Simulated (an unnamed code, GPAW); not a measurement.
**STM contrast on 2H-CrOS bilayer, 2H (AA')**

What would a tunnelling microscope show on 2H-CrOS bilayer, 2H (AA')?

Main program and level: GPAW 26.7.0 and the unnamed code; unnamed-code plane waves; layer without images along its normal, relaxation of atoms and in-plane cell, with D3(BJ) dispersion, in the first sound run; inputs show where later runs differ.

### Step 1. Set-up

The cell holds 6 atoms: 2 S, 2 Cr and 2 O. Its edges and angles: a = 2.842 Å, b = 2.842 Å, c = 22.270 Å, α = 90.0°, β = 90.0°, γ = 120.0°. Regions: layer 1: 2H-CrOS, 3 atoms (1 S, 1 Cr and 1 O); layer 2: 2H-CrOS, 3 atoms (1 S, 1 Cr and 1 O). Vacuum lies along c.

### Step 2. Relaxation

Forces are removed first; all later runs use this geometry.

Input file input.yaml:

```yaml
crystal:
  lattice:
    - [2.841782, 0.0, 0.0]
    - [-1.420891, 2.461055404, 0.0]
    - [0.0, 0.0, 22.2698911335]
  atoms:
    - { symbol: S, position: [0.3333333333, 0.6666666667, 0.3143257395] }
    - { symbol: Cr, position: [0.0, 0.0, 0.3880434744] }
    - { symbol: O, position: [0.3333333333, 0.6666666667, 0.4337670763] }
    - { symbol: S, position: [0.0, 0.0, 0.5662329237] }
    - { symbol: Cr, position: [0.3333333333, 0.6666666667, 0.6399506585] }
    - { symbol: O, position: [0.0, 0.0, 0.6856742605] }
  periodic: [true, true, false]
kpoints:
  mp_grid: { grid: [12, 12, 1] }
hamiltonian:
  xc: pbe
  dispersion: d3bj
scf:
  occupations: { method: fermi_dirac, width: 0.05 }
relax:
  f_tol: 0.01
  max_steps: 90
  cell: {}
```

Started as:

```
> dft run input.yaml --threads 4 --pin off --max-ram 8192MiB --backend cpu --events-out ev --progress --plain --runs-dir out
```

Numbers of over 12 decimals in the logs are rounded to 6 here.

The program printed:

```text
Warning: crystal.periodic: the lattice vector that does not repeat stood 0.000° off the slab's normal, 22.270 Å along it as the deck builds it. The run solves the slab on a vector along the normal, 40.340 Å long, with every atom where it was (on the deck's vector they left 14.00 Å outside them, and the widest stretch free of ions among them is 2.95 Å). A fractional position that the run reports is one of the run's ce [...]
crystal.periodic: the lattice vector that does not repeat stood 0.000° off the slab's normal, 22.270 Å along it as the deck builds it. The run solves the slab on a vector along the normal, 40.340 Å long, with every atom where it was (on the deck's vector they left 14.00 Å outside them, and the widest stretch free of ions among them is 2.95 Å). A fractional position that the run reports is one of the run's cell, which [...]
Engine: dft, x86_64-unknown-linux-gnu
Pseudopotentials: kind: paw
Pseudopotential: S, paw, valence charge 6, recommended cutoff 420 eV (normal), S.paw
Pseudopotential: Cr, paw, valence charge 14, recommended cutoff 420 eV (normal), Cr.paw
Pseudopotential: O, paw, valence charge 6, recommended cutoff 420 eV (normal), O.paw
Functional definition: PBE
  parameter kappa = 0.804
  parameter beta = 0.066725
  exchange = pbe_x(kappa = kappa, mu = beta*pi^2/3)
  correlation = pbe_c(beta = beta)
Crystal: 6 atoms, lattice volume = 282.128 Å³
Basis set: ecut = 420 eV, 5559 PW (Γ), exchange–correlation on 40×40×540 points (8 copies of the dense FFT grid, shifted against one another)
Bands: 32, of which v1, the nominal top of the filled ones, is band 26 counted from 1 (25 counted from 0)
Symmetry: 6 space group operations
Space group: P3m1 (ITA 156), of the structure as read, at distance tolerance 6.6e-5 Å
k-points: 19 of 144 (time reversal used)
Non-local potential: S, projectors of the file, l = 0: 2, l = 1: 2, l = 2: 2
Non-local potential: Cr, projectors of the file, l = 0: 3, l = 1: 2, l = 2: 3, l = 3: 1
Non-local potential: O, projectors of the file, l = 0: 2, l = 1: 2, l = 2: 1
PAW form: soft (Blöchl's): semilocal exchange-correlation on the pseudo side does not see the compensation charge
PAW one-centre angular grid: S, 110 points (default); XC on 64 Gauss nodes
PAW one-centre angular grid: Cr, 590 points (default); XC on 64 Gauss nodes
PAW one-centre angular grid: O, 110 points (default); XC on 64 Gauss nodes
Initial density: superposition of atomic densities (neutral atoms: chi_scale 0, normalization atom), corrected by the library's trained network
Initial wavefunctions: pseudopotential atomic-orbital guess
Functional: x = pbe(κ = 0.804, μ = 0.219515), c = pbe(β = 0.066725)
SCF iter   1: F=—  HF=-9697.384074 eV  |F-HF|=—  |Δ(HF+E_count)|=         —  Δρ=8.38e-3  dr2=8.69e-1  ethr=1.77e-3  ⟨swp⟩=14.3  Hψ=4508  notcnv=0
preconditioner: auto → LDOS  [metal: Δε(μ)=0.034 eV  Ē_g=7.897 eV  σ=0.050 eV  W_gap=0.17  n_scr=26 (ndim 8)  ℏωp=13.3 eV  f_vac=0.714  D(μ)=1.53/eV (n_scr^D=12)  β→1.0]
SCF iter   2: F=—  HF=-9697.419048 eV  |F-HF|=—  |Δ(HF+E_count)|=   3.50e-2  Δρ=1.05e-2  dr2=8.30e-1  ethr=1.67e-3  ⟨swp⟩=3.4  Hψ=1219  notcnv=0  defer=3
SCF iter   3: F=—  HF=-9697.353940 eV  |F-HF|=—  |Δ(HF+E_count)|=   6.51e-2  Δρ=4.08e-3  dr2=9.16e-2  ethr=1.60e-3  ⟨swp⟩=3.1  Hψ=1059  notcnv=0  defer=3
SCF iter   4: F=—  HF=-9697.347246 eV  |F-HF|=—  |Δ(HF+E_count)|=   6.69e-3  Δρ=8.92e-4  dr2=9.20e-3  ethr=1.76e-4  ⟨swp⟩=2.9  Hψ=1091  notcnv=0  defer=4
SCF iter   5: F=—  HF=-9697.348425 eV  |F-HF|=—  |Δ(HF+E_count)|=   1.18e-3  Δρ=1.22e-3  dr2=1.25e-2  ethr=1.77e-5  ⟨swp⟩=3.1  Hψ=1038  notcnv=0  defer=3
SCF iter   6: F=—  HF=-9697.347948 eV  |F-HF|=—  |Δ(HF+E_count)|=   4.78e-4  Δρ=5.62e-4  dr2=2.66e-3  ethr=1.77e-5  ⟨swp⟩=2.0  Hψ=665  notcnv=0  defer=3
SCF iter   7: F=—  HF=-9697.348076 eV  |F-HF|=—  |Δ(HF+E_count)|=   1.28e-4  Δρ=1.33e-4  dr2=9.22e-5  ethr=5.12e-6  ⟨swp⟩=2.6  Hψ=821  notcnv=0  defer=3
SCF iter   8: F=—  HF=-9697.348157 eV  |F-HF|=—  |Δ(HF+E_count)|=   8.16e-5  Δρ=5.96e-5  dr2=1.39e-5  ethr=1.77e-7  ⟨swp⟩=2.9  Hψ=1222  notcnv=0  defer=3
SCF iter   9: F=—  HF=-9697.348168 eV  |F-HF|=—  |Δ(HF+E_count)|=   1.08e-5  Δρ=1.16e-4  dr2=5.14e-5  ethr=2.68e-8  ⟨swp⟩=3.0  Hψ=1371  notcnv=0  defer=3  recentre
SCF iter  10: F=—  HF=-9697.348160 eV  |F-HF|=—  |Δ(HF+E_count)|=   7.96e-6  Δρ=1.96e-5  dr2=2.54e-6  ethr=2.68e-8  ⟨swp⟩=2.5  Hψ=1160  notcnv=0  defer=3
SCF iter  11: F=—  HF=-9697.348162 eV  |F-HF|=—  |Δ(HF+E_count)|=   2.26e-6  Δρ=9.57e-6  dr2=8.42e-7  ethr=4.88e-9  ⟨swp⟩=3.1  Hψ=1167  notcnv=0  defer=3
SCF iter  12: F=-9697.348163 eV  HF=-9697.348163 eV  |F-HF|=9.89e-8  |Δ(HF+E_count)|=   5.06e-7  Δρ=1.58e-6  dr2=1.74e-8  ethr=1.92e-10  ⟨swp⟩=5.9  Hψ=3303  notcnv=0
SCF 1 converged in 12 iterations: F = -9697.348163 eV  dr2 = 1.74e-8
  greatest PAW one-centre occupation: 1.000 electrons in one spin orbital (limit 2), on the Cr atom at site 4 (counted from 0), in its partial waves of l = 0
relax step   1: F+E_penalty+E_count = -9697.34816300 eV  Δ(F+E_penalty+E_count) = +0.000e0 eV  max|allowed force component| = 1.752e0 eV/Å  Δτ_max = 0.0000 Å  P = -5.082 N/m  Ω = 282.128 Å³  fix = [c, alpha, beta]  reactions: c -0.000 N/m  (12 SCF iters, dr2 threshold 1.00e-7 eV, accepted)
Crystal: 6 atoms, lattice volume = 277.012 Å³
Basis set: ecut = 420 eV, 5475 PW (Γ), exchange–correlation on 40×40×540 points (8 copies of the dense FFT grid, shifted against one another)
Initial density: handed on by an earlier stage of this run
Initial wavefunctions: those handed on with the density
iter 1 solved again at ethr=2.05e-3 eV; its pass at ethr=3.10e-3 eV (dr2=1.07e0 eV) is discarded
SCF iter   1: F=—  HF=-9697.673271 eV  |F-HF|=—  |Δ(HF+E_count)|=         —  Δρ=2.02e-2  dr2=1.07e0  ethr=2.05e-3  ⟨swp⟩=1.4  Hψ=4996  notcnv=0
preconditioner: auto → LDOS  [metal: Δε(μ)=0.115 eV  Ē_g=8.134 eV  σ=0.050 eV  W_gap=0.48  n_scr=26 (ndim 8)  ℏωp=13.4 eV  f_vac=0.726  D(μ)=0.62/eV (n_scr^D=8)  β→1.0]
SCF iter   2: F=—  HF=-9699.059760 eV  |F-HF|=—  |Δ(HF+E_count)|=    1.39e0  Δρ=6.26e-2  dr2=2.06e1  ethr=2.05e-3  ⟨swp⟩=5.0  Hψ=1874  notcnv=0  recentre
SCF iter   3: F=—  HF=-9697.553854 eV  |F-HF|=—  |Δ(HF+E_count)|=    1.51e0  Δρ=1.45e-2  dr2=6.88e-1  ethr=2.05e-3  ⟨swp⟩=5.4  Hψ=1901  notcnv=0  defer=6
SCF iter   4: F=—  HF=-9697.465346 eV  |F-HF|=—  |Δ(HF+E_count)|=   8.85e-2  Δρ=3.28e-3  dr2=5.43e-2  ethr=1.32e-3  ⟨swp⟩=3.8  Hψ=1012  notcnv=0  defer=2
SCF iter   5: F=—  HF=-9697.468195 eV  |F-HF|=—  |Δ(HF+E_count)|=   2.85e-3  Δρ=1.25e-3  dr2=5.14e-3  ethr=1.04e-4  ⟨swp⟩=3.8  Hψ=1481  notcnv=0
[...]
SCF iter   5: F=—  HF=-9697.503420 eV  |F-HF|=—  |Δ(HF+E_count)|=   3.20e-3  Δρ=2.11e-3  dr2=3.09e-2  ethr=2.88e-5  ⟨swp⟩=3.2  Hψ=1554  notcnv=0
SCF iter   6: F=—  HF=-9697.501295 eV  |F-HF|=—  |Δ(HF+E_count)|=   2.13e-3  Δρ=7.34e-4  dr2=3.10e-3  ethr=2.88e-5  ⟨swp⟩=2.7  Hψ=999  notcnv=0
SCF iter   7: F=—  HF=-9697.501115 eV  |F-HF|=—  |Δ(HF+E_count)|=   1.79e-4  Δρ=2.55e-4  dr2=2.02e-4  ethr=5.96e-6  ⟨swp⟩=2.8  Hψ=904  notcnv=0
SCF iter   8: F=—  HF=-9697.501204 eV  |F-HF|=—  |Δ(HF+E_count)|=   8.87e-5  Δρ=7.96e-5  dr2=1.11e-5  ethr=3.88e-7  ⟨swp⟩=3.3  Hψ=1360  notcnv=0
SCF iter   9: F=—  HF=-9697.501226 eV  |F-HF|=—  |Δ(HF+E_count)|=   2.20e-5  Δρ=2.17e-5  dr2=1.86e-6  ethr=2.13e-8  ⟨swp⟩=3.3  Hψ=1362  notcnv=0
SCF iter  10: F=—  HF=-9697.501229 eV  |F-HF|=—  |Δ(HF+E_count)|=   3.23e-6  Δρ=1.41e-5  dr2=1.12e-6  ethr=1.15e-9  ⟨swp⟩=7.0  Hψ=2855  notcnv=0
SCF iter  11: F=-9697.501230 eV  HF=-9697.501230 eV  |F-HF|=1.08e-7  |Δ(HF+E_count)|=   7.64e-7  Δρ=3.04e-6  dr2=1.19e-7  ethr=1.15e-9  ⟨swp⟩=4.2  Hψ=2440  notcnv=0
SCF 3 converged in 11 iterations: F = -9697.501230 eV  dr2 = 1.19e-7
relax step   3: F+E_penalty+E_count = -9697.50123021 eV  Δ(F+E_penalty+E_count) = -3.272e-2 eV  max|allowed force component| = 2.496e-1 eV/Å  Δτ_max = 0.1485 Å  P = +1.207 N/m  Ω = 275.540 Å³  energy of the carried Pulay correction = +3.960e-3 eV  fix = [c, alpha, beta]  reactions: c +0.000 N/m  (11 SCF iters, dr2 threshold 6.00e-7 eV, accepted)
[...]
relax step   4: F+E_penalty+E_count = -9697.50558152 eV  Δ(F+E_penalty+E_count) = -4.351e-3 eV  max|allowed force component| = 6.521e-2 eV/Å  Δτ_max = 0.0314 Å  P = +0.257 N/m  Ω = 276.224 Å³  energy of the carried Pulay correction = +3.545e-3 eV  fix = [c, alpha, beta]  reactions: c +0.000 N/m  (8 SCF iters, dr2 threshold 6.00e-7 eV, accepted)
[...]
relax step   5: F+E_penalty+E_count = -9697.50579388 eV  Δ(F+E_penalty+E_count) = -2.124e-4 eV  max|allowed force component| = 2.800e-3 eV/Å  Δτ_max = 0.0112 Å  P = +0.034 N/m  Ω = 276.450 Å³  energy of the carried Pulay correction = +3.408e-3 eV  fix = [c, alpha, beta]  reactions: c +0.000 N/m  (7 SCF iters, dr2 threshold 2.66e-7 eV, accepted)
[...]
relax step   6: F+E_penalty+E_count = -9697.50275371 eV  Δ(F+E_penalty+E_count) = +3.040e-3 eV  max|allowed force component| = 3.010e-3 eV/Å  Δτ_max = 0.0000 Å  P = -0.056 N/m  Ω = 276.450 Å³  fix = [c, alpha, beta]  reactions: c -0.000 N/m  stress off target by 5.59e-2 N/m on what of the cell is left free  SCF on the basis re-selected at this cell (its energy is not comparable with the rows above)  (12 SCF iters)
[...]
relax step   7: F+E_penalty+E_count = -9697.50281688 eV  Δ(F+E_penalty+E_count) = -6.317e-5 eV  max|allowed force component| = 7.519e-4 eV/Å  Δτ_max = 0.0034 Å  P = +0.008 N/m  Ω = 276.379 Å³  energy of the carried Pulay correction = +4.301e-5 eV  fix = [c, alpha, beta]  reactions: c +0.000 N/m  (9 SCF iters, dr2 threshold 2.34e-9 eV, accepted)
iter 1 solved again at ethr=1.34e-7 eV; its pass at ethr=3.10e-3 eV (dr2=6.98e-5 eV) is discarded
SCF iter   1: F=—  HF=-9697.502769 eV  |F-HF|=—  |Δ(HF+E_count)|=         —  Δρ=1.49e-6  dr2=5.10e-9  ethr=1.34e-7  ⟨swp⟩=6.4  Hψ=7625  notcnv=0
eigensolver tolerance schedule: the retry pair's looser diagonalisation over-reported the residual by 13689.74 of it (diagonalisation noise at 1.45 of the residual, at the tolerance the schedule requests for it); recorded, not acted on — ethr = c·dr2/N_el stays at c = 1.0e-1
preconditioner: auto → LDOS  [metal: Δε(μ)=0.071 eV  Ē_g=8.050 eV  σ=0.050 eV  W_gap=0.33  n_scr=26 (ndim 8)  ℏωp=13.4 eV  f_vac=0.721  D(μ)=1.24/eV (n_scr^D=10)  β→1.0]
SCF iter   2: F=—  HF=-9697.502812 eV  |F-HF|=—  |Δ(HF+E_count)|=   4.29e-5  Δρ=3.93e-6  dr2=8.05e-8  ethr=9.80e-12  ⟨swp⟩=6.6  Hψ=2878  notcnv=0
SCF iter   3: F=—  HF=-9697.502812 eV  |F-HF|=—  |Δ(HF+E_count)|=   4.46e-9  Δρ=1.86e-6  dr2=2.90e-8  ethr=9.80e-12  ⟨swp⟩=3.3  Hψ=1365  notcnv=0
SCF iter   4: F=—  HF=-9697.502812 eV  |F-HF|=—  |Δ(HF+E_count)|=   2.58e-9  Δρ=7.38e-7  dr2=1.24e-9  ethr=9.80e-12  ⟨swp⟩=2.9  Hψ=1018  notcnv=0
SCF iter   5: F=—  HF=-9697.502812 eV  |F-HF|=—  |Δ(HF+E_count)|=  4.64e-10  Δρ=4.34e-7  dr2=7.33e-10  ethr=2.38e-12  ⟨swp⟩=2.6  Hψ=1056  notcnv=0
SCF iter   6: F=—  HF=-9697.502812 eV  |F-HF|=—  |Δ(HF+E_count)|=  4.51e-10  Δρ=3.44e-7  dr2=2.75e-10  ethr=1.41e-12  ⟨swp⟩=2.6  Hψ=868  notcnv=0
SCF iter   7: F=-9697.502812 eV  HF=-9697.502812 eV  |F-HF|=5.82e-11  |Δ(HF+E_count)|=  3.78e-10  Δρ=7.94e-8  dr2=1.42e-11  ethr=1.00e-12  ⟨swp⟩=9.3  Hψ=4746  notcnv=0
SCF 8 converged in 7 iterations: F = -9697.502812 eV  dr2 = 1.42e-11
relax step   8: F+E_penalty+E_count = -9697.50281207 eV  Δ(F+E_penalty+E_count) = +4.807e-6 eV  max|allowed force component| = 7.476e-4 eV/Å  Δτ_max = 0.0000 Å  P = +0.007 N/m  Ω = 276.379 Å³  fix = [c, alpha, beta]  reactions: c +0.000 N/m  stress off target by 7.23e-3 N/m on what of the cell is left free  SCF on the basis re-selected at this cell (its energy is not comparable with the rows above)  (7 SCF iters)
basis re-selected at this cell: Δ(F+E_penalty+E_count) = +4.807e-6 eV, ΔP = -0.001 N/m vs the last step (what re-selecting the basis moved, of the pressure what is left beyond the Pulay correction that the steps carried, after the strain that the cell walked since its last selection, with what the two solves' SCF thresholds leave and, on support functions, any second-order correction that the steps lacked; it is no m [...]
SCF converged after 7 iterations
Free energy (F): -9697.502812 eV
Harris-Foulkes:  -9697.502812 eV  (|F-HF|=5.82e-11)
Internal energy: -9697.492939 eV  (E = F + TS)
E sigma→0 (E₀):  -9697.497875 eV
Entropy (-TS):   -0.009874 eV (-1.646 meV/atom)
Fermi energy:    -5.643907 eV
--- Per-component energies (eV) ---
  E_band       = -1360.237785
  E_kinetic    = 1251.465645
  E_local      = -246252.494990  (includes V_loc(G=0)·N_el)
  E_nonlocal   = 307.624544
  E_hartree    = 122304.506380
  E_xc         = -622.864963
  E_vxc        = -721.990262  (∫ρ·V_xc dr)
  E_paw        = -3902.728869  (= ΣΔE_a)
  E_vpaw       = -553.860333  (= ΣTr[D̂ρ^β])
  E_aug_tail   = 0.005683  (compensation charges beyond the density's cutoff)
  E_ewald      = 117218.439081
  E_disp       = -1.445448  (pairwise vdW)
  E_smearing   = -0.009874  (= −TS)
  E_closure    = -0.000000  (closes the sum)
  Σ components = -9697.502812   (vs F -9697.502812, Δ=0.00e0)
--- Forces (eV/Å), atoms counted from 1 ---
  atom   1  S     -0.00000000    -0.00000000     0.00074729
  atom   2  Cr    -0.00000000     0.00000000     0.00068470
  atom   3  O      0.00000000    -0.00000000    -0.00049634
  atom   4  S      0.00000000    -0.00000000    -0.00014567
  atom   5  Cr     0.00000000    -0.00000000    -0.00036918
  atom   6  O     -0.00000000     0.00000000    -0.00042238
  max |Σ_I F_I| component: 1.57e-6 eV/Å
--- 2D stress c σ (N/m, compression-positive) ---
        0.007234       0.000000       0.000000
        0.000000       0.007234       0.000000
        0.000000       0.000000       0.000000
  P = ½ c Tr σ = 0.0072 N/m
--- Relaxed structure (6 steps of the walk, 6 accepted, 2 SCFs on fresh bases) ---
  F+E_penalty+E_count = -9697.50281207 eV   max|allowed force component| = 7.476e-4 eV/Å   (the final SCF, on the basis selected at the relaxed cell)
  cell:  # Å, volume = 276.3793 Å³
    - [2.812682, 0.0, 0]
    - [-1.406341, 2.435854, 0]
    - [0, 0, 40.339782]
  atoms:
    - { symbol: S, position: [0.333333, 0.666667, 0.176640] }
    - { symbol: Cr, position: [5.6711243852920295e-18, 2.3129646344203312e-17, 0.215217] }
    - { symbol: O, position: [0.333333, 0.666667, 0.241831] }
    - { symbol: S, position: [3.3466967264388284e-18, 2.3129646344203352e-17, 0.311376] }
    - { symbol: Cr, position: [0.333333, 0.666667, 0.350147] }
    - { symbol: O, position: [2.404088309314067e-18, 2.3129646344203343e-17, 0.376417] }
```

Wall time 24 s (4 threads of AMD EPYC 9R14 (Zen 4), shared host); peak memory 0.7 GiB; 88 s of CPU time.

This run has no spin polarisation, although Cr can carry a moment.

Step by step:

| step | energy less that of the first step (eV) | largest force component (eV/Å) | volume (Å³) |
| --- | --- | --- | --- |
| 1 | 0.0000 | 1.7523 | 282.13 |
| 2 | -0.1203 | 0.8589 | 277.01 |
| 3 | -0.1531 | 0.2496 | 275.54 |
| 4 | -0.1574 | 0.0652 | 276.22 |
| 5 | -0.1576 | 0.0028 | 276.45 |
| 6* | -0.1546 | 0.0030 | 276.45 |
| 7 | -0.1547 | 0.0008 | 276.38 |
| 8* | -0.1546 | 0.0007 | 276.38 |

Relaxation steps marked * repeat the geometry before them on a plane-wave basis chosen anew for their cell, so energy and pressure can jump there.

Forces are held to the 6 operations that the run works with; a distortion that breaks them can't arise in this run.

| cell as run | before | after | change |
| --- | --- | --- | --- |
| a (Å) | 2.842 | 2.813 | -1.0 % |
| b (Å) | 2.842 | 2.813 | -1.0 % |

The atoms that moved most (Å, along periodic axes as changes of fractional coordinates times the final cell, across vacuum about the mean position):

| atom | dx | dy | dz | length |
| --- | --- | --- | --- | --- |
| Cr5 | 0.000 | 0.000 | -0.127 | 0.127 |
| S1 | 0.000 | 0.000 | 0.126 | 0.126 |
| O3 | 0.000 | 0.000 | 0.095 | 0.095 |
| O6 | 0.000 | 0.000 | -0.085 | 0.085 |
| S4 | 0.000 | 0.000 | -0.049 | 0.049 |
| Cr2 | 0.000 | 0.000 | 0.040 | 0.040 |

The relaxed structure:

```xyz
6
Lattice="2.8127 0.0000 0.0000 -1.4063 2.4359 0.0000 0.0000 0.0000 40.3398" Properties=species:S:1:pos:R:3
S     0.0000    1.6239    7.1256
Cr    0.0000    0.0000    8.6818
O     0.0000    1.6239    9.7554
S     0.0000    0.0000   12.5608
Cr    0.0000    1.6239   14.1249
O     0.0000    0.0000   15.1846
```

Numbers from this step:

| Quantity | Value |
| --- | --- |
| free energy | -9697.5028 eV |
| smearing term TS | 0.009874 eV |
| symmetry operations | 6 |

The relaxation lowered the energy of the cell by 0.155 eV.

(Part 1 of 3 ends here.)

[Logs are printed without paths, hosts, clocks, repeated set-up lines and the standing remarks that a program may print on its own settings, such as how far it seeks lower states.]

[Hosts, paths, dates, database ids (printed as entryN), source tags and the programs' standing remarks are cut or masked in the printed files.]
